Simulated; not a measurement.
# Simulated STM of Pb(110)-(1x2) missing row, part 3 of 3

Aim: Tersoff-Hamann images and vacuum spectra of Pb(110)-(1x2) missing row.

Plane-wave DFT, r2SCAN, built-in PAW (the session's first sound run).

So far, work function, upper face (eV): step 2 (relaxing the slab) 3.77.

### 3. Band densities for the images (continued)

Level of this step: plane-wave DFT, r2SCAN, built-in PAW; Tersoff-Hamann images.

Band density in the ca plane at fractional y = 0.000, with atoms of Pb within 0.2 Å of it.

Ten even steps from '0' (0.000 Å⁻³) to '9' (0.065 Å⁻³), each cell a mean:
```
00000001332672232234313333342386243100000000
00000001244323432123333322344323442100000000
00000000134555432112233222234555431000000000
00000000112343322111111112233443211000000000
00000000011222221111111112222222110000000000
00000000001111211111111112222111000000000000
00000000001112221111111112221110000000000000
00000000011222222111111112211100000000000000
00000000123444332222122221111000000000000000
00000001245434544332223332110000000000000000
00000002453342455542222453100000000000000000
00000012554895366652534463100000000000000000
00000012463683366552433453100000000000000000
00000001354222554443223442110000000000000000
00000001234444443322222322110000000000000000
00000000112333322211111111111000000000000000
00000000011122222111111112211100000000000000
00000000001111111111111112222110000000000000
00000000001122221111111112222211100000000000
00000000012233222111111112223332210000000000
00000000123454322111222212234554321000000000
00000001234444432112333222345444542100000000
00000001232342332224333333343253343100000000
00000001332682122234202333341597243100000000
```
Columns run along c (16.0 Å, from fractional 0.18 to 0.84 of the cell), rows up along a (9.9 Å). Atoms in or near the plane, at fractional coordinates: Pb at (0.35, 0.00), Pb at (0.35, 0.50), Pb at (0.50, 0.00), Pb at (0.50, 0.50), Pb at (0.64, 0.00).

By hand: a state at energy E under a flat barrier decays with κ = 0.512 √(barrier in eV) Å⁻¹. For the window at +0.05 V the mean barrier is 3.75 − (+0.03) = 3.73 eV, so κ = 0.99 Å⁻¹ for states at the zone centre; the fit gives 1.05 Å⁻¹. It is larger, as for states with momentum along the surface, which decay faster.

Over the biases and setpoints the corrugation runs from 1.1 to 2.2 Å.

### 4. Another functional: hamiltonian.xc = "lda"

This step: plane-wave DFT, LDA, built-in PAW; Tersoff-Hamann images, but for the change named below.

The geometry is kept and the functional is LDA; other changes against the main runs: but for the change named below files and cutoff 500 → 420.

input.yaml reads:

```yaml
crystal:
  lattice:
    - [9.9, 0.0, 0.0]
    - [0.0, 3.5001785669, 0.0]
    - [0.0, 0.0, 24.0003571337]
  atoms:
    - { symbol: Pb, position: [0.0, 0.0, 0.3541613965] }
    - { symbol: Pb, position: [0.5, 0.0, 0.3541613965] }
    - { symbol: Pb, position: [0.25, 0.5, 0.4270806983] }
    - { symbol: Pb, position: [0.75, 0.5, 0.4270806983] }
    - { symbol: Pb, position: [0.0, 0.0, 0.4992054798] }
    - { symbol: Pb, position: [0.5, 0.0, 0.4958058187] }
    - { symbol: Pb, position: [0.2438852518, 0.5, 0.570230314] }
    - { symbol: Pb, position: [0.7561147482, 0.5, 0.570230314] }
    - { symbol: Pb, position: [0.0, 0.0, 0.6364424329] }
kpoints:
  mp_grid: { grid: [6, 18, 1] }
hamiltonian:
  xc: lda
scf:
  occupations: { method: fermi_dirac, width: 0.05 }
  convergence: { dr2_threshold: 1.0e-09 }
  n_extra_bands: 20
efield:
  axis: 3
  dipole_correction: true
  ramp_position: 0.97
  ramp_width: 0.06
output:
  band_densities: [{ e_range: [-0.4, 0] }, { e_range: [0, 0.4] }]
  write_potential: true
  write_density: true
  volumetric_format: npy
```

Started as:

```bash
$ dft run input.yaml --threads 4 --pin off --max-ram 6144MiB --backend cpu --events-out ev --progress --plain --runs-dir out
```

Numbers of over 12 decimals in the logs are rounded to 6 here.

What it wrote:

```text
[...]
Crystal: 9 atoms, lattice volume = 831.655 Å³
Basis set: ecut = 420 eV, 16231 PW (Γ)
Bands: 83, of which v1, the nominal top of the filled ones, is band 63 counted from 1 (62 counted from 0)
Symmetry: 4 space group operations
[...]
k-points: 40 of 108
[...]
SCF iter   1: F=—  HF=-104418.823383 eV  |F-HF|=—  |Δ(HF+E_count)|=         —  Δρ=2.93e-3  dr2=6.54e-2  ethr=1.77e-3  p=-0.024 e·Å  D=-5.26e-3 V/Å  ΔV_dip=0.13 eV  dr2_dipole=1.23e-4  V_vac-E_F(+/−)=4.03/3.90 eV  ⟨swp⟩=6.9  Hψ=13936  notcnv=0  defer=185
[...]
SCF iter   9: F=-104418.811110 eV  HF=-104418.811110 eV  |F-HF|=1.60e-10  |Δ(HF+E_count)|=   1.53e-9  Δρ=1.86e-7  dr2=5.41e-10  ethr=1.00e-12  p=-0.025 e·Å  D=-5.41e-3 V/Å  ΔV_dip=0.13 eV  dr2_dipole=5.40e-11  V_vac-E_F(+/−)=4.00/3.87 eV  ⟨swp⟩=12.9  Hψ=18487  notcnv=0
SCF 1 converged in 9 iterations: F = -104418.811110 eV  dr2 = 5.41e-10
[...]
SCF converged after 9 iterations
Free energy (F): -104418.811110 eV
[...]
Internal energy: -104418.772025 eV  (E = F + TS)
E sigma→0 (E₀):  -104418.791568 eV
Entropy (-TS):   -0.039085 eV (-4.343 meV/atom)
Fermi energy:    0.831173 eV
Dipole field:    D = -0.005413 V/Å  (p = -0.024878 e·Å, saw-weighted, corrected)
Work function:   Φ+ = 4.0047 eV   Φ− = 3.8748 eV
[...]
--- Band table (eV; the first three rows and the last of 40) ---
  k-point 0: bands = [... 59 lower, -0.1108, 0.3049, 0.4654, 1.5850, 1.8083, 2.3135, 3.0242, 3.2614, ... 16 higher]
  k-point 1: bands = [... 59 lower, -0.0860, 0.3390, 0.4802, 1.6156, 1.7996, 2.3149, 2.8991, 3.0044, ... 16 higher]
  k-point 2: bands = [... 59 lower, -0.0227, 0.4352, 0.5061, 1.6685, 1.7062, 2.0088, 2.3903, 2.8313, ... 16 higher]
  k-point 39: bands = [... 59 lower, -1.4147, -1.2623, -1.2580, -1.2235, 0.9412, 1.0155, 1.2224, 2.0015, ... 16 higher]
--- Band densities, each state counted as filled ---
  window                                       electrons  max residual (eV)  cut levels
  e_range: [-0.4, 0]                            2.148148             3.5e-6           0
  e_range: [0, 0.4]                             2.444444             2.3e-5           0
```

Elapsed: 27 s, on 4 threads of AMD EPYC 9R45, shared host; peak memory 3.6 GiB; 1.7 min of CPU time.

This step gave:

```yaml
energy_at_zero_smearing: -104418.7916 eV
work_function_upper_face: 4.005 eV
work_function_lower_face: 3.875 eV
dipole_along_the_normal: -0.02488 e·Å
decay_constant_at_minus_0p4_v: 1.148 Å⁻¹
decay_constant_at_plus_0p4_v: 1.048 Å⁻¹
step_between_the_vacuum_levels: 0.1299 eV
```

Tip height over the top atom over a1 and a2. Constant current at the density 5.481e-05 e/Å^3, sample bias -0.4 V.

Values in Å, 12 rows by 16 columns, each cell a mean:
```
3.41 3.38 3.27 3.10 2.81 2.49 2.06 1.77 1.65 1.83 2.24 2.58 2.94 3.15 3.32 3.39
3.40 3.37 3.25 3.09 2.80 2.49 2.07 1.77 1.66 1.84 2.23 2.57 2.93 3.14 3.31 3.38
3.37 3.34 3.23 3.07 2.78 2.48 2.07 1.78 1.67 1.85 2.23 2.56 2.91 3.12 3.28 3.35
3.34 3.31 3.20 3.05 2.77 2.47 2.07 1.79 1.68 1.86 2.23 2.55 2.89 3.09 3.26 3.32
3.31 3.29 3.18 3.03 2.75 2.47 2.08 1.80 1.69 1.86 2.23 2.54 2.87 3.07 3.23 3.30
3.30 3.27 3.17 3.02 2.75 2.46 2.08 1.81 1.70 1.87 2.23 2.54 2.87 3.06 3.22 3.28
3.31 3.28 3.17 3.02 2.75 2.46 2.08 1.80 1.70 1.86 2.23 2.54 2.87 3.07 3.22 3.29
3.33 3.30 3.19 3.04 2.76 2.47 2.07 1.80 1.69 1.86 2.23 2.55 2.88 3.08 3.24 3.31
3.36 3.33 3.22 3.06 2.77 2.48 2.07 1.79 1.68 1.85 2.23 2.56 2.90 3.11 3.27 3.34
3.39 3.35 3.24 3.08 2.79 2.49 2.07 1.78 1.66 1.84 2.23 2.57 2.92 3.13 3.30 3.37
3.41 3.37 3.26 3.10 2.80 2.49 2.06 1.77 1.65 1.83 2.24 2.58 2.93 3.15 3.32 3.39
3.42 3.38 3.27 3.11 2.81 2.50 2.06 1.76 1.65 1.83 2.24 2.58 2.94 3.15 3.33 3.40
```
Columns: a1 from 0 to 0.958; rows upwards: a2 from 0 to 0.958.

The work function comes to 4.00 eV, +0.25 eV from the first level.

### 5. Another functional: hamiltonian.xc = "pbe"

This step: plane-wave DFT, PBE, built-in PAW; Tersoff-Hamann images, but for the change named below.

The geometry is kept and the functional is PBE; other changes against the main runs: but for the change named below files and cutoff 500 → 420.

Changes to input.yaml since step 4:

```diff
@@ -18,3 +18,3 @@
 hamiltonian:
-  xc: lda
+  xc: pbe
 scf:
```

What it wrote:

```text
[...]
Crystal: 9 atoms, lattice volume = 831.655 Å³
Basis set: ecut = 420 eV, 16231 PW (Γ)
Bands: 83, of which v1, the nominal top of the filled ones, is band 63 counted from 1 (62 counted from 0)
Symmetry: 4 space group operations
[...]
k-points: 40 of 108
[...]
SCF iter   1: F=—  HF=-107156.251422 eV  |F-HF|=—  |Δ(HF+E_count)|=         —  Δρ=1.08e-3  dr2=2.93e-2  ethr=1.77e-3  p=-0.024 e·Å  D=-5.26e-3 V/Å  ΔV_dip=0.13 eV  dr2_dipole=3.87e-6  V_vac-E_F(+/−)=3.66/3.53 eV  ⟨swp⟩=7.0  Hψ=14006  notcnv=0  defer=177
[...]
SCF iter   9: F=-107156.252212 eV  HF=-107156.252212 eV  |F-HF|=2.91e-11  |Δ(HF+E_count)|=   4.86e-9  Δρ=1.54e-7  dr2=4.81e-10  ethr=1.00e-12  p=-0.025 e·Å  D=-5.39e-3 V/Å  ΔV_dip=0.13 eV  dr2_dipole=6.56e-11  V_vac-E_F(+/−)=3.70/3.57 eV  ⟨swp⟩=14.7  Hψ=17503  notcnv=0
SCF 1 converged in 9 iterations: F = -107156.252212 eV  dr2 = 4.81e-10
[...]
SCF converged after 9 iterations
Free energy (F): -107156.252212 eV
[...]
Internal energy: -107156.213223 eV  (E = F + TS)
E sigma→0 (E₀):  -107156.232718 eV
Entropy (-TS):   -0.038989 eV (-4.332 meV/atom)
Fermi energy:    1.160450 eV
Dipole field:    D = -0.005390 V/Å  (p = -0.024774 e·Å, saw-weighted, corrected)
Work function:   Φ+ = 3.7008 eV   Φ− = 3.5714 eV
[...]
--- Band table (eV; the first three rows and the last of 40) ---
  k-point 0: bands = [... 59 lower, 0.2040, 0.6335, 0.8034, 1.9138, 2.1466, 2.6516, 3.3611, 3.5681, ... 16 higher]
  k-point 1: bands = [... 59 lower, 0.2293, 0.6680, 0.8189, 1.9450, 2.1394, 2.6548, 3.2396, 3.3434, ... 16 higher]
  k-point 2: bands = [... 59 lower, 0.2941, 0.7652, 0.8463, 2.0021, 2.0504, 2.3367, 2.7261, 3.1705, ... 16 higher]
  k-point 39: bands = [... 59 lower, -1.0984, -0.9414, -0.9344, -0.9006, 1.2630, 1.3301, 1.5453, 2.3194, ... 16 higher]
--- Band densities, each state counted as filled ---
  window                                       electrons  max residual (eV)  cut levels
  e_range: [-0.4, 0]                            2.185185             5.3e-6           0
  e_range: [0, 0.4]                             2.407407             9.1e-5           0
```

Run time: 27 s. Hardware: 4 threads; peak memory 3.7 GiB; 1.7 min of CPU time.

Numbers from this step:

```yaml
energy_at_zero_smearing: -107156.2327 eV
work_function_upper_face: 3.701 eV
work_function_lower_face: 3.571 eV
dipole_along_the_normal: -0.02477 e·Å
decay_constant_at_minus_0p4_v: 1.098 Å⁻¹
decay_constant_at_plus_0p4_v: 0.9939 Å⁻¹
step_between_the_vacuum_levels: 0.1294 eV
```

Tip height over the top atom over a1 and a2. Constant current at the density 6.024e-05 e/Å^3, sample bias -0.4 V.

Ten even steps from '_' (1.61 Å) to '@' (3.42 Å):
```
@@@@@@@@%%%%##++==--..______..--==++##%%%%@@@@@@
@@@@@@@@%%%%##++==--..______..--==++##%%%%@@@@@@
@@@@@@@@%%%%##++==--..______..--==++##%%%%@@@@@@
@@@@@@@@%%##**++==--..______..--==++**##%%@@@@@@
@@@@@@@@%%##**++==--..______..--==++**##%%@@@@@@
@@@@@@@@%%##**++==--..______..--==++**##%%@@@@@@
@@@@@@@@%%##**++==--..______..--==++**##%%@@@@@@
@@@@@@%%%%##**++==--..______..--==++**##%%%%@@@@
@@@@@@%%%%##**++==--..______..--==++**##%%%%@@@@
@@@@@@%%%%##**++==--..______..--==++**##%%%%@@@@
@@@@@@%%%%##**++==--..______..--==++**##%%%%@@@@
@@@@@@%%%%##**++==--..______..--==++**##%%%%@@@@
@@@@@@%%%%##**++==--..______..--==++**##%%%%@@@@
@@@@@@%%%%##**++==--..______..--==++**##%%%%@@@@
@@@@@@%%%%##**++==--..______..--==++**##%%%%@@@@
@@@@@@%%%%##**++==--..______..--==++**##%%%%@@@@
@@@@@@@@%%##**++==--..______..--==++**##%%@@@@@@
@@@@@@@@%%##**++==--..______..--==++**##%%@@@@@@
@@@@@@@@%%##**++==--..______..--==++**##%%@@@@@@
@@@@@@@@%%##**++==--..______..--==++**##%%@@@@@@
@@@@@@@@%%%%##++==--..______..--==++##%%%%@@@@@@
@@@@@@@@%%%%##++==--..______..--==++##%%%%@@@@@@
@@@@@@@@%%%%##++==--..______..--==++##%%%%@@@@@@
@@@@@@@@%%%%##++==--..______..--==++##%%%%@@@@@@
```
Columns: a1 from 0 to 0.958; rows upwards: a2 from 0 to 0.958.

The work function comes to 3.70 eV, -0.05 eV from the first level.

### 6. The same run with other settings

This step: plane-wave DFT, r2SCAN, built-in PAW; Tersoff-Hamann images.

A run with a changed input: it repeats the earlier run that gave the images with kpoints.mp_grid.grid from [6, 18, 1] to [2, 4, 1]; its output block differs too.

Changes to input.yaml since step 5:

```diff
@@ -16,5 +16,5 @@
 kpoints:
-  mp_grid: { grid: [6, 18, 1] }
+  mp_grid: { grid: [2, 4, 1] }
 hamiltonian:
-  xc: pbe
+  xc: r2scan
 scf:
```

What it wrote:

```text
[...]
Crystal: 9 atoms, lattice volume = 831.655 Å³
Basis set: ecut = 500 eV, 21171 PW (Γ), exchange–correlation on 300×108×720 points (64 copies of the dense FFT grid, shifted against one another)
Bands: 83, of which v1, the nominal top of the filled ones, is band 63 counted from 1 (62 counted from 0)
Symmetry: 4 space group operations
[...]
k-points: 6 of 8
[...]
SCF iter   1: F=—  HF=-107285.974310 eV  |F-HF|=—  |Δ(HF+E_count)|=         —  Δρ=4.25e-3  dr2=1.98e-1  dr2_τ=1.03e-2  ethr=1.77e-3  p=-0.024 e·Å  D=-5.26e-3 V/Å  ΔV_dip=0.13 eV  dr2_dipole=1.95e-2  V_vac-E_F(+/−)=3.63/3.50 eV  ⟨swp⟩=6.8  Hψ=2085  notcnv=0  defer=28
[...]
SCF iter  11: F=-107285.973385 eV  HF=-107285.973385 eV  |F-HF|=1.89e-10  |Δ(HF+E_count)|=  6.69e-10  Δρ=1.50e-7  dr2=3.17e-10  dr2_τ=1.23e-11  ethr=1.00e-12  p=-0.031 e·Å  D=-6.71e-3 V/Å  ΔV_dip=0.16 eV  dr2_dipole=6.53e-12  V_vac-E_F(+/−)=3.69/3.53 eV  ⟨swp⟩=5.2  Hψ=1250  notcnv=0
SCF 1 converged in 11 iterations: F = -107285.973385 eV  dr2 = 3.17e-10
[...]
SCF converged after 11 iterations
Free energy (F): -107285.973385 eV
[...]
Internal energy: -107285.930614 eV  (E = F + TS)
E sigma→0 (E₀):  -107285.952000 eV
Entropy (-TS):   -0.042771 eV (-4.752 meV/atom)
Fermi energy:    1.193617 eV
Dipole field:    D = -0.006705 V/Å  (p = -0.030818 e·Å, saw-weighted, corrected)
Work function:   Φ+ = 3.6884 eV   Φ− = 3.5275 eV
[...]
--- Band table (eV; the first three rows and the last of 6) ---
  k-point 0: bands = [... 59 lower, 0.0781, 0.5091, 0.7494, 1.8811, 2.1383, 2.7441, 3.4289, 3.6498, ... 16 higher]
  k-point 1: bands = [... 59 lower, 0.0102, 0.0947, 0.3894, 0.5384, 1.2843, 1.4711, 1.6644, 2.1416, ... 16 higher]
  k-point 2: bands = [... 59 lower, -1.2955, -0.4555, -0.1062, -0.0704, 0.6279, 0.8319, 1.7473, 1.9615, ... 16 higher]
  k-point 5: bands = [... 59 lower, -1.3336, -1.2328, -1.1182, -1.0814, 1.1622, 1.1852, 1.4378, 2.3197, ... 16 higher]
--- Band densities, each state counted as filled ---
  window                                       electrons  max residual (eV)  cut levels
  e_range: [-0.4, 0]                            1.500000             4.9e-6           0
  e_range: [0, 0.4]                             2.000000             1.3e-4           0
```

Run time: 9.2 s. Hardware: 4 threads; peak memory 2.9 GiB.

```csv
quantity,this run,earlier run,difference
"work function, upper face (eV)",3.688,3.752,-0.063
"work function, lower face (eV)",3.528,3.629,-0.10
dipole along the normal (e·Å),-0.03082,-0.02342,-0.0074
decay constant at -0.4 V (Å⁻¹),1.112,1.133,-0.022
decay constant at +0.4 V (Å⁻¹),1.008,1.038,-0.031
```

What moves beyond 0.01 in its unit (for the dipole 0.5 % and 5e-5 e·Å): dipole along the normal (-0.0074 e·Å), work function, lower face (-0.102 eV), work function, upper face (-0.0632 eV), decay constant at +0.4 V (-0.0307 Å⁻¹) and decay constant at -0.4 V (-0.0217 Å⁻¹).

The change shows in the results, which are not taken further.

### 7. The same run with other settings

Another changed input: it repeats the earlier run that gave the images with efield.amplitude to -0.1 and efield.dipole_correction from true to false; its output block differs too.

Changes to input.yaml since step 6:

```diff
@@ -16,3 +16,3 @@
 kpoints:
-  mp_grid: { grid: [2, 4, 1] }
+  mp_grid: { grid: [6, 18, 1] }
 hamiltonian:
@@ -25,5 +25,6 @@
   axis: 3
-  dipole_correction: true
+  dipole_correction: false
   ramp_position: 0.97
   ramp_width: 0.06
+  amplitude: -0.1
 output:
```

What it wrote:

```text
[...]
Crystal: 9 atoms, lattice volume = 831.655 Å³
Basis set: ecut = 500 eV, 21171 PW (Γ), exchange–correlation on 300×108×720 points (64 copies of the dense FFT grid, shifted against one another)
Bands: 83, of which v1, the nominal top of the filled ones, is band 63 counted from 1 (62 counted from 0)
Symmetry: 4 space group operations
[...]
k-points: 40 of 108
[...]
SCF iter   1: F=—  HF=-107286.335461 eV  |F-HF|=—  |Δ(HF+E_count)|=         —  Δρ=5.07e-3  dr2=3.79e0  dr2_τ=1.31e-2  ethr=1.77e-3  p=-0.024 e·Å  V_vac-E_F(+/−)=2.52/4.71 eV  ⟨swp⟩=6.8  Hψ=13966  notcnv=0  defer=209
[...]
SCF iter  12: F=-107286.139267 eV  HF=-107286.139267 eV  |F-HF|=2.91e-11  |Δ(HF+E_count)|=  4.22e-10  Δρ=3.73e-8  dr2=2.25e-11  dr2_τ=7.16e-13  ethr=1.00e-12  p=-0.326 e·Å  V_vac-E_F(+/−)=2.55/4.61 eV  ⟨swp⟩=3.7  Hψ=8140  notcnv=0
SCF 1 converged in 12 iterations: F = -107286.139267 eV  dr2 = 2.25e-11
[...]
SCF converged after 12 iterations
[...]
Free energy (F): -107286.139267 eV
[...]
Internal energy: -107286.103165 eV  (E = F + TS)
E sigma→0 (E₀):  -107286.121216 eV
Entropy (-TS):   -0.036101 eV (-4.011 meV/atom)
Fermi energy:    1.133723 eV
Dipole field:    D = -0.070832 V/Å  (p = -0.325547 e·Å, saw-weighted)
Work function:   not extracted (applied field tilts the vacuum); planar V_es + V_field profile in the machine report
[...]
--- Band table (eV; the first three rows and the last of 40) ---
  k-point 0: bands = [... 59 lower, 0.1099, 0.5835, 0.8106, 1.9800, 2.1893, 2.7497, 3.4800, 3.7078, ... 16 higher]
  k-point 1: bands = [... 59 lower, 0.1354, 0.6199, 0.8255, 2.0143, 2.1828, 2.7476, 3.3043, 3.4583, ... 16 higher]
  k-point 2: bands = [... 59 lower, 0.2002, 0.7228, 0.8498, 2.0811, 2.0929, 2.3725, 2.8092, 3.3088, ... 16 higher]
  k-point 39: bands = [... 59 lower, -1.2859, -1.0917, -1.0800, -1.0562, 1.2246, 1.2617, 1.4895, 2.3571, ... 16 higher]
--- Band densities, each state counted as filled ---
  window                                       electrons  max residual (eV)  cut levels
  e_range: [-0.4, 0]                            2.092593             2.1e-6           0
  e_range: [0, 0.4]                             2.166667             8.0e-6           0
```

Elapsed: 61 s, on 4 threads; peak memory 5.7 GiB.

| quantity | this run | earlier run | difference |
| --- | --- | --- | --- |
| dipole along the normal (e·Å) | -0.3255 | -0.02342 | -0.30 |
| decay constant at -0.4 V (Å⁻¹) | 1.051 | 1.133 | -0.082 |
| corrugation at -0.4 V, setpoint from 3 Å (Å) | 1.742 | 1.709 | 0.033 |
| decay constant at +0.4 V (Å⁻¹) | 0.9460 | 1.038 | -0.093 |

The applied field differs between the two, so the dipoles differ in any case.

With the dipole correction off, the periodic images add a field of their own to the typed one.

Besides the dipole, what moves beyond 0.01 in its unit (for the dipole 0.5 % and 5e-5 e·Å, for corrugations under 0.1 Å a tenth of their size): decay constant at +0.4 V (-0.0925 Å⁻¹), decay constant at -0.4 V (-0.0823 Å⁻¹) and corrugation at -0.4 V, setpoint from 3 Å (+0.0333 Å).

These numbers are not those of the isolated slab.

### 8. Outcome

- work function: 3.75 eV
- filled states, sample bias -0.05 V, setpoint the mean density at 4.5 Å: corrugation 2.2 Å, highest 1.7 Å off the nearest upper atom (Pb)
- filled states, sample bias -0.4 V, setpoint the mean density at 3 Å: corrugation 1.7 Å, highest over Pb
- filled states, sample bias -0.4 V, setpoint the mean density at 4.5 Å: corrugation 1.1 Å, highest over Pb
- filled states, sample bias -1.2 V, setpoint the mean density at 4.5 Å: corrugation 1.6 Å, highest over Pb
- empty states, sample bias +0.4 V, setpoint the mean density at 4.5 Å: corrugation 2.2 Å, highest over Pb
- empty states, sample bias +1.2 V, setpoint the mean density at 4.5 Å: corrugation 1.7 Å, highest over Pb

The bright spots lie over a site between the upper atoms or, by bias and height, over Pb in the filled states and over Pb in the empty states, with corrugations from 1.1 to 2.2 Å. Between 3 and 5 Å the density falls as exp(−2κz) with κ from 1.00 to 1.20 Å⁻¹, so the current drops by a factor of 7.4 to 11 per ångström. Windows of 0.1 eV or less hold few states of the mesh, so their images are sensitive to sampling. The Tersoff-Hamann model takes an s-wave tip and leaves out forces between tip and sample. The in-plane cell was held at the value typed in, not relaxed. Spin-orbit coupling is left out, which matters for the bands of elements this heavy.

[Logs are printed without paths, hosts, clocks, repeated set-up lines and the standing remarks that a program may print on its own settings, such as how far it seeks lower states.]

[Hosts, paths, dates, database ids (printed as entryN), source tags and the programs' standing remarks are cut or masked in the printed files.]
